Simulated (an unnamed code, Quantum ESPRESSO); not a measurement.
## KCuBr2 (invented, CuAu-ordered zincblende type): band edges in two programs

Wanted: the same band-edge quantities of KCuBr2 (invented, CuAu-ordered zincblende type) from two programs at one cell.

Calculated with Quantum ESPRESSO 7.5 and the unnamed code; DFT PBEsol, scalar-relativistic, plane waves, GBRV ultrasoft pseudopotentials, in the first sound run; inputs show where later runs differ.

### Step 1. The starting structure

Symmetry: P-4m2, No. 115, tetragonal system. Conventional cell: a = 4.331 Å, b = 4.331 Å, c = 6.758 Å, α = 90.00°, β = 90.00°, γ = 90.00°. K has 4 Br at 3.09 Å nearest. Nearest to Cu lie 4 Br at 2.46 Å. Nearest to Br lie 2 Cu at 2.46 Å and 2 K at 3.09 Å. Farther neighbours and most contacts between anions are not listed.

As a file:

```cif
data_structure
_symmetry_space_group_name_H-M 'P 1'
_symmetry_Int_Tables_number 1
_cell_length_a 4.3310
_cell_length_b 4.3310
_cell_length_c 6.7577
_cell_angle_alpha 90.000
_cell_angle_beta 90.000
_cell_angle_gamma 90.000
_cell_volume 126.76
loop_
_atom_site_label
_atom_site_type_symbol
_atom_site_fract_x
_atom_site_fract_y
_atom_site_fract_z
_atom_site_occupancy
K1 K 0.00000 0.00000 0.00000 1
Cu2 Cu 0.50000 0.50000 0.50000 1
Br3 Br 0.00000 0.50000 0.32628 1
Br4 Br 0.50000 0.00000 0.67372 1
```

### Step 2. Ground state, Quantum ESPRESSO

The self-consistent density of the unstrained cell, on which its band runs build.

Contents of scf.in:

```
 &control
    calculation='scf',
    prefix='x',
    outdir='./tmp',
    pseudo_dir='./pseudo',
    tprnfor=.true.,
    tstress=.true.,
 /
 &system
    ibrav=0,
    nat=4,
    ntyp=3,
    ecutwfc=45.0,
    ecutrho=270.0,
    occupations='fixed',
    nbnd=23,
 /
 &electrons
    conv_thr=1.0d-12,
    mixing_beta=0.7,
    electron_maxstep=100,
 /
ATOMIC_SPECIES
 K      39.0983  K.upf
 Cu     63.5460  Cu.upf
 Br     79.9040  Br.upf
CELL_PARAMETERS angstrom
     4.331006097    0.000000000    0.000000000
     0.000000000    4.331006097    0.000000000
     0.000000000    0.000000000    6.757714634
ATOMIC_POSITIONS crystal
 K      0.000000000   0.000000000   0.000000000
 Cu     0.500000000   0.500000000   0.500000000
 Br     0.000000000   0.500000000   0.326277765
 Br     0.500000000   0.000000000   0.673722235
K_POINTS automatic
 6 6 4 0 0 0
```

On the command line:

```
> OMP_NUM_THREADS=1 mpirun -n 4 pw.x -nk 4 -in scf.in > scf.out
```

Output:

```text
Program PWSCF v.7.5

     This program is part of the open-source Quantum ESPRESSO suite
     for quantum simulation of materials; please cite
         "P. Giannozzi et al., J. Phys.:Condens. Matter 21 395502 (2009);
         "P. Giannozzi et al., J. Phys.:Condens. Matter 29 465901 (2017);
         "P. Giannozzi et al., J. Chem. Phys. 152 154105 (2020);
     in publications or presentations arising from this work. More details at

     Message from routine setup:
     using ibrav=0 with symmetry is DISCOURAGED, use correct ibrav instead

     G-vector sticks info
     --------------------
     sticks:   dense  smooth     PW     G-vecs:    dense   smooth      PW
     Sum        1449     965    293                64091    34939    5641

     Using Slab Decomposition

     bravais-lattice index     =            0
     lattice parameter (alat)  =       8.1844  a.u.
     unit-cell volume          =     855.4094 (a.u.)^3
     number of atoms/cell      =            4
     number of atomic types    =            3
     number of electrons       =        42.00
     number of Kohn-Sham states=           23
     kinetic-energy cutoff     =      45.0000  Ry
     charge density cutoff     =     270.0000  Ry
     scf convergence threshold =      1.0E-12
     mixing beta               =       0.7000
     number of iterations used =            8  plain     mixing
     Exchange-correlation= SLA  PW   PSX  PSC
                           (   1   4  10   8   0   0   0)

     celldm(1)=   8.184415  celldm(2)=   0.000000  celldm(3)=   0.000000
     celldm(4)=   0.000000  celldm(5)=   0.000000  celldm(6)=   0.000000

     crystal axes: (cart. coord. in units of alat)
               a(1) = (   1.000000   0.000000   0.000000 )
               a(2) = (   0.000000   1.000000   0.000000 )
               a(3) = (   0.000000   0.000000   1.560311 )

     reciprocal axes: (cart. coord. in units 2 pi/alat)
               b(1) = (  1.000000  0.000000  0.000000 )
               b(2) = (  0.000000  1.000000  0.000000 )
               b(3) = (  0.000000  0.000000  0.640898 )

     PseudoPot. # 1 for K  read from file:
     ./pseudo/K.upf
     Pseudo is Ultrasoft + core correction, Zval =  9.0
     Using radial grid of  841 points,  6 beta functions with:
                l(1) =   0
                l(2) =   0
                l(3) =   1
                l(4) =   1
                l(5) =   2
                l(6) =   2
     Q(r) pseudized with  6 coefficients,  rinner =    1.500   1.500   1.500
                                                       1.500   1.500

     PseudoPot. # 2 for Cu read from file:
     ./pseudo/Cu.upf
     Pseudo is Ultrasoft + core correction, Zval = 19.0
     Using radial grid of  867 points,  6 beta functions with:
                l(1) =   0
                l(2) =   0
                l(3) =   1
                l(4) =   1
                l(5) =   2
                l(6) =   2
     Q(r) pseudized with  8 coefficients,  rinner =    1.150   1.150   1.150
                                                       1.150   1.150

     PseudoPot. # 3 for Br read from file:
     ./pseudo/Br.upf
     Pseudo is Ultrasoft + core correction, Zval =  7.0
     Using radial grid of  879 points,  6 beta functions with:
                l(1) =   0
                l(2) =   0
                l(3) =   1
                l(4) =   1
                l(5) =   2
                l(6) =   2
     Q(r) pseudized with  8 coefficients,  rinner =    1.200   1.200   1.200
                                                       1.200   1.200

     atomic species   valence    mass     pseudopotential
     K                 9.00    39.09830     K ( 1.00)
     Cu               19.00    63.54600     Cu( 1.00)
     Br                7.00    79.90400     Br( 1.00)

      8 Sym. Ops. (no inversion) found

   Cartesian axes

     site n.     atom                  positions (alat units)
         1        K      tau(   1) = (   0.0000000   0.0000000   0.0000000  )
         2        Cu     tau(   2) = (   0.5000000   0.5000000   0.7801553  )
         3        Br     tau(   3) = (   0.0000000   0.5000000   0.5090946  )
         4        Br     tau(   4) = (   0.5000000   0.0000000   1.0512159  )

     number of k points=    30
                       cart. coord. in units 2pi/alat
        k(    1) = (   0.0000000   0.0000000   0.0000000), wk =   0.0138889
        k(    2) = (   0.0000000   0.0000000   0.1602245), wk =   0.0277778
        k(    3) = (   0.0000000   0.0000000  -0.3204490), wk =   0.0138889
        k(    4) = (   0.0000000   0.1666667   0.0000000), wk =   0.0555556
        k(    5) = (   0.0000000   0.1666667   0.1602245), wk =   0.1111111
        k(    6) = (   0.0000000   0.1666667  -0.3204490), wk =   0.0555556
        k(    7) = (   0.0000000   0.3333333   0.0000000), wk =   0.0555556
        k(    8) = (   0.0000000   0.3333333   0.1602245), wk =   0.1111111
        k(    9) = (   0.0000000   0.3333333  -0.3204490), wk =   0.0555556
        k(   10) = (   0.0000000  -0.5000000   0.0000000), wk =   0.0277778
        k(   11) = (   0.0000000  -0.5000000   0.1602245), wk =   0.0555556
        k(   12) = (   0.0000000  -0.5000000  -0.3204490), wk =   0.0277778
        k(   13) = (   0.1666667   0.1666667   0.0000000), wk =   0.0555556
        k(   14) = (   0.1666667   0.1666667   0.1602245), wk =   0.1111111
        k(   15) = (   0.1666667   0.1666667  -0.3204490), wk =   0.0555556
        k(   16) = (   0.1666667   0.3333333   0.0000000), wk =   0.1111111
[...]
k(   23) = (   0.3333333   0.3333333   0.1602245), wk =   0.1111111
        k(   24) = (   0.3333333   0.3333333  -0.3204490), wk =   0.0555556
        k(   25) = (   0.3333333  -0.5000000   0.0000000), wk =   0.0555556
        k(   26) = (   0.3333333  -0.5000000   0.1602245), wk =   0.1111111
        k(   27) = (   0.3333333  -0.5000000  -0.3204490), wk =   0.0555556
        k(   28) = (  -0.5000000  -0.5000000   0.0000000), wk =   0.0138889
        k(   29) = (  -0.5000000  -0.5000000   0.1602245), wk =   0.0277778
        k(   30) = (  -0.5000000  -0.5000000  -0.3204490), wk =   0.0138889

     Dense  grid:    64091 G-vectors     FFT dimensions: (  45,  45,  72)

     Smooth grid:    34939 G-vectors     FFT dimensions: (  36,  36,  60)

     Initial potential from superposition of free atoms

     starting charge      40.4963, renormalised to      42.0000
     Starting wfcs are   29 randomized atomic wfcs

     per-process dynamical memory:    59.1 Mb

     Self-consistent Calculation

     iteration #  1     ecut=    45.00 Ry     beta= 0.70
     Davidson diagonalization with overlap
[...]
ethr =  1.00E-13,  avg # of iterations =  1.4

     total energy              =    -541.70816140 Ry
     estimated scf accuracy    <          3.1E-11 Ry

     iteration # 21     ecut=    45.00 Ry     beta= 0.70
     Davidson diagonalization with overlap
     ethr =  1.00E-13,  avg # of iterations =  1.8

     total energy              =    -541.70816140 Ry
     estimated scf accuracy    <          1.8E-11 Ry

     iteration # 22     ecut=    45.00 Ry     beta= 0.70
     Davidson diagonalization with overlap
     ethr =  1.00E-13,  avg # of iterations =  1.0

     total energy              =    -541.70816140 Ry
     estimated scf accuracy    <          5.4E-12 Ry

     iteration # 23     ecut=    45.00 Ry     beta= 0.70
     Davidson diagonalization with overlap
     ethr =  1.00E-13,  avg # of iterations =  2.0

     End of self-consistent calculation

          k = 0.0000 0.0000 0.0000 (  4411 PWs)   bands (ev):

  -106.4639 -64.0928 -64.0403 -64.0403 -26.2337 -11.3584 -11.1384  -9.8174
    -9.8174  -9.5500  -0.3546   0.0492   0.0492   0.5711   1.2599   1.2599
     2.8111   2.9633   3.7864   3.7864   3.8147   5.0803   7.0028

          k = 0.0000 0.0000 0.1602 (  4371 PWs)   bands (ev):

  -106.4639 -64.0928 -64.0403 -64.0403 -26.2337 -11.4392 -11.0343  -9.8173
    -9.8173  -9.5746  -0.2813   0.0428   0.0428   0.4357   1.2628   1.2628
     2.8112   2.9544   3.7126   3.7999   3.7999   5.5847   7.1494

          k = 0.0000 0.0000-0.3204 (  4372 PWs)   bands (ev):

  -106.4639 -64.0928 -64.0403 -64.0403 -26.2337 -11.4912 -10.9579  -9.8172
    -9.8172  -9.6007  -0.1699   0.0365   0.0365   0.2649   1.2656   1.2656
     2.8114   2.9460   3.6479   3.8134   3.8134   6.3944   6.8777

          k = 0.0000 0.1667 0.0000 (  4373 PWs)   bands (ev):

  -106.4639 -64.0928 -64.0403 -64.0403 -26.2325 -11.3263 -11.1341  -9.8228
    -9.8153  -9.5690  -0.5008   0.0141   0.0709   0.5634   1.1205   1.2448
     2.8849   2.9347   3.4713   3.7484   3.8247   5.6317   7.3793

          k = 0.0000 0.1667 0.1602 (  4367 PWs)   bands (ev):

  -106.4639 -64.0928 -64.0403 -64.0403 -26.2325 -11.3976 -11.0456  -9.8207
    -9.8152  -9.5890  -0.4804   0.0189   0.0660   0.4583   1.1673   1.2456
     2.8854   2.9294   3.4713   3.7606   3.8049   5.9938   7.4494

          k = 0.0000 0.1667-0.3204 (  4350 PWs)   bands (ev):

  -106.4639 -64.0928 -64.0403 -64.0402 -26.2325 -11.4437 -10.9817  -9.8181
    -9.8151  -9.6101  -0.4585   0.0329   0.0612   0.3538   1.2034   1.2465
     2.8859   2.9244   3.4689   3.7729   3.7951   6.6197   7.1137

          k = 0.0000 0.3333 0.0000 (  4356 PWs)   bands (ev):

  -106.4639 -64.0928 -64.0403 -64.0402 -26.2301 -11.2549 -11.1329  -9.8141
    -9.8112  -9.6250  -0.9148   0.1042   0.1163   0.4696   1.0269   1.2134
     2.8499   3.0678   3.1682   3.6375   3.7381   6.5496   7.8378

          k = 0.0000 0.3333 0.1602 (  4356 PWs)   bands (ev):

  -106.4639 -64.0928 -64.0403 -64.0402 -26.2301 -11.2959 -11.0873  -9.8116
    -9.8111  -9.6317  -0.9131   0.0288   0.1145   0.4490   1.1369   1.2101
     2.8506   3.0699   3.1765   3.6465   3.7498   6.5639   7.8822

          k = 0.0000 0.3333-0.3204 (  4364 PWs)   bands (ev):

[...]
2.8512   3.0718   3.1849   3.6555   3.7622   6.5589   8.0015

          k = 0.0000-0.5000 0.0000 (  4346 PWs)   bands (ev):

[...]
2.7808   3.0458   3.2061   3.5356   3.7014   7.0877   8.2472

          k = 0.0000-0.5000 0.1602 (  4346 PWs)   bands (ev):

[...]
2.7845   3.0509   3.2104   3.5416   3.7189   6.7725   8.2393

          k = 0.0000-0.5000-0.3204 (  4376 PWs)   bands (ev):

[...]
2.7880   3.0564   3.2145   3.5475   3.7378   6.5458   8.3941

          k = 0.1667 0.1667 0.0000 (  4363 PWs)   bands (ev):

[...]
2.8781   2.9540   3.3985   3.5125   3.8039   6.1453   7.7961

          k = 0.1667 0.1667 0.1602 (  4362 PWs)   bands (ev):

[...]
2.8804   2.9527   3.3861   3.5513   3.7937   6.4413   7.8124

          k = 0.1667 0.1667-0.3204 (  4344 PWs)   bands (ev):

[...]
2.8822   2.9517   3.3765   3.5873   3.7853   7.0749   7.2702

          k = 0.1667 0.3333 0.0000 (  4349 PWs)   bands (ev):

[...]
2.8378   3.0215   3.1513   3.4017   3.6695   7.0280   8.0446

          k = 0.1667 0.3333 0.1602 (  4361 PWs)   bands (ev):

[...]
k = 0.1667 0.3333-0.3204 (  4362 PWs)   bands (ev):

[...]
k = 0.1667-0.5000 0.0000 (  4344 PWs)   bands (ev):

[...]
k = 0.1667-0.5000 0.1602 (  4358 PWs)   bands (ev):

[...]
k = 0.1667-0.5000-0.3204 (  4360 PWs)   bands (ev):

[...]
k = 0.3333 0.3333 0.0000 (  4362 PWs)   bands (ev):

[...]
k = 0.3333 0.3333 0.1602 (  4358 PWs)   bands (ev):

[...]
2.7986   2.9646   2.9720   3.3021   3.4566   7.5498   8.3863

          k = 0.3333 0.3333-0.3204 (  4336 PWs)   bands (ev):

[...]
2.8033   2.9659   2.9673   3.3290   3.4384   7.9327   8.3500

          k = 0.3333-0.5000 0.0000 (  4380 PWs)   bands (ev):

[...]
2.7784   2.8373   2.9353   3.2655   3.3873   7.5258   7.9545

          k = 0.3333-0.5000 0.1602 (  4370 PWs)   bands (ev):

[...]
2.7824   2.8348   2.9329   3.2946   3.3606   7.7133   8.1710

          k = 0.3333-0.5000-0.3204 (  4360 PWs)   bands (ev):

  -106.4639 -64.0928 -64.0403 -64.0403 -26.2253 -11.1339 -11.1189  -9.8213
    -9.7825  -9.7105  -1.2944  -0.0654   0.0940   0.6444   0.7081   1.3173
     2.7869   2.8326   2.9303   3.3213   3.3347   8.0748   8.3772

          k =-0.5000-0.5000 0.0000 (  4384 PWs)   bands (ev):

  -106.4639 -64.0928 -64.0403 -64.0403 -26.2241 -11.1127 -11.1127  -9.7724
    -9.7724  -9.7724  -1.4484  -0.0968   0.0093   0.7131   0.7131   1.5203
     2.7713   2.7842   2.7842   3.2731   3.2844   7.4658   7.9320

          k =-0.5000-0.5000 0.1602 (  4372 PWs)   bands (ev):

  -106.4639 -64.0928 -64.0403 -64.0403 -26.2241 -11.1112 -11.1112  -9.7749
    -9.7749  -9.7733  -1.4254  -0.0292  -0.0092   0.7177   0.7177   1.3781
     2.7772   2.7835   2.7835   3.2327   3.3157   7.8049   8.0418

          k =-0.5000-0.5000-0.3204 (  4328 PWs)   bands (ev):

  -106.4639 -64.0928 -64.0403 -64.0403 -26.2241 -11.1097 -11.1097  -9.7773
    -9.7773  -9.7739  -1.4012  -0.0688   0.0970   0.7222   0.7222   1.2208
     2.7830   2.7830   2.7838   3.1939   3.3439   8.1701   8.1723

     highest occupied, lowest unoccupied level (ev):     3.8247    5.0803

!    total energy              =    -541.70816140 Ry
     estimated scf accuracy    <          8.9E-13 Ry

     The total energy is the sum of the following terms:
     one-electron contribution =    -516.53995138 Ry
     hartree contribution      =     270.31854649 Ry
     xc contribution           =     -86.83921843 Ry
     ewald contribution        =    -208.64753807 Ry

     convergence has been achieved in  23 iterations

     Forces acting on atoms (cartesian axes, Ry/au):

     atom    1 type  1   force =     0.00000000    0.00000000    0.00000000
     atom    2 type  2   force =     0.00000000    0.00000000    0.00000000
     atom    3 type  3   force =     0.00000000    0.00000000   -0.00001627
     atom    4 type  3   force =     0.00000000    0.00000000    0.00001627

     Total force =     0.000023     Total SCF correction =     0.000001

     Computing stress (Cartesian axis) and pressure

          total   stress  (Ry/bohr**3)                   (kbar)     P=       -0.42
  -0.00000424   0.00000000   0.00000000           -0.62        0.00        0.00
   0.00000000  -0.00000424   0.00000000            0.00       -0.62        0.00
   0.00000000   0.00000000  -0.00000008            0.00        0.00       -0.01

     Writing all to output data dir ./tmp/x.save/ :
     XML data file, charge density, pseudopotentials, collected wavefunctions

   JOB DONE.
```

Wall time 44 s (4 MPI ranks of Arm Neoverse V2, shared host); peak memory 0.14 GiB; 2.9 min of CPU time.

Numbers from this step:

| Item | Value |
| --- | --- |
| free energy | -7370.3150 eV |
| energy per atom | -1842.5788 eV |
| volume per atom | 31.69 Å³ |
| pressure | -0.04167 GPa |
| gap on the ground-state mesh | 1.256 eV |

At this level the gap is 1.26 eV on the k-mesh of the self-consistent run, which can miss the band edges.

(Continued in part 2 of 4.)

[Launcher and loader lines and one remark on files are left out of these logs.]

[Logs are printed without paths, hosts, clocks, repeated set-up lines and the standing remarks that a program may print on its own settings, such as how far it seeks lower states.]

[Hosts, paths, dates, database ids (printed as entryN), source tags and the programs' standing remarks are cut or masked in the printed files.]
